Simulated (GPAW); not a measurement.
## Hf2NS2 MXene monolayer: dipole along the normal against field, fitted and tested on a withheld row

System: Hf2NS2 MXene monolayer, 2 S, 2 Hf and 1 N in the cell. Cell as run: a = 3.393, b = 3.393, c = 19.699 Å, angles 90.0, 90.0, 120.0°, 5 atoms. From the study “Screening of a field by Hf2NS2 MXene monolayer”.

Method: GPAW, PAW setups; layer in a repeated cell with vacuum, relaxation of atoms and in-plane cell; induced dipole against applied field (GPAW 26.7.0). Settings shared by all rows: cutoff 500 eV. The cell holds an odd number of electrons, so without spin polarisation it must come out metallic and without a moment, whatever its true state. The layer's cell and atoms come from the relaxation; spin-orbit coupling and temperature are left out.

The table, with one value held back:

```tsv
field (V/Å)	dipole along the normal (e·Å)
-0.2	-0.0819
-0.1	-0.0409
-0.05	-0.0205
0	0.0004
0.05	0.0205
0.1	0.0409
0.2	0.0819
0.3	?
```

Q: What dipole along the normal should the row at field = 0.3 V/Å hold? Fit a suitable law to the other rows.

**Law.** In a weak field the induced dipole is proportional to the field, so the points should lie on a straight line whose intercept is the permanent dipole. In symbols, p = c0 + c1 F, with dipole along the normal in e·Å.

**Fit.** Least squares on 7 rows: the means are -3.9651e-18 for F and 5.7143e-5 for the value; the sums about the means are Sxx = 0.105 and Sxy = 0.04299. So c1 = Sxy/Sxx = 0.409429 and c0 = 5.7143e-5 − c1 × (-3.9651e-18) = 5.7143e-5.

```tsv
field (V/Å)	computed	fit	computed − fit
-0.2	-0.0819	-0.08183	-0.00007
-0.1	-0.0409	-0.04089	-0.00001
-0.05	-0.0205	-0.02041	-0.00009
0	0.0004	0.00006	0.00034
0.05	0.0205	0.02053	-0.00003
0.1	0.0409	0.04100	-0.00010
0.2	0.0819	0.08194	-0.00004
```

The slope, 0.409 e Å²/V, is the response of the cell; times 14.40 eV Å it is a polarisability volume α of 5.9 Å³. Over the cell's area of 9.97 Å², 4πα/A = 7.43 Å, which in a slab model is d (1 − 1/ε).

**Prediction.** At field = 0.3 V/Å the law predicts 0.12289 e·Å. The computed value is 0.1228 e·Å, 0.00009 below the prediction (0.1 % of it). The row lies beyond the fitted rows, so this is an extrapolation. The miss is smaller than the rms residual of the fit, 0.00014.

Wall times in the study that this comes from, which may hold more runs than are used here (GPAW, whole script, PBE, Hf2S2N, 5 atoms, k-mesh 12×12, cutoff 500 eV): 8 runs, 2.6 to 8.4 min each, on 1 thread of Intel Xeon Platinum 8259CL at 2.50GHz (Skylake/Cascade Lake), shared host.

[Logs are printed without paths, hosts, clocks, repeated set-up lines and the standing remarks that a program may print on its own settings, such as how far it seeks lower states.]

[Hosts, paths, dates, database ids (printed as entryN), source tags and the programs' standing remarks are cut or masked in the printed files.]
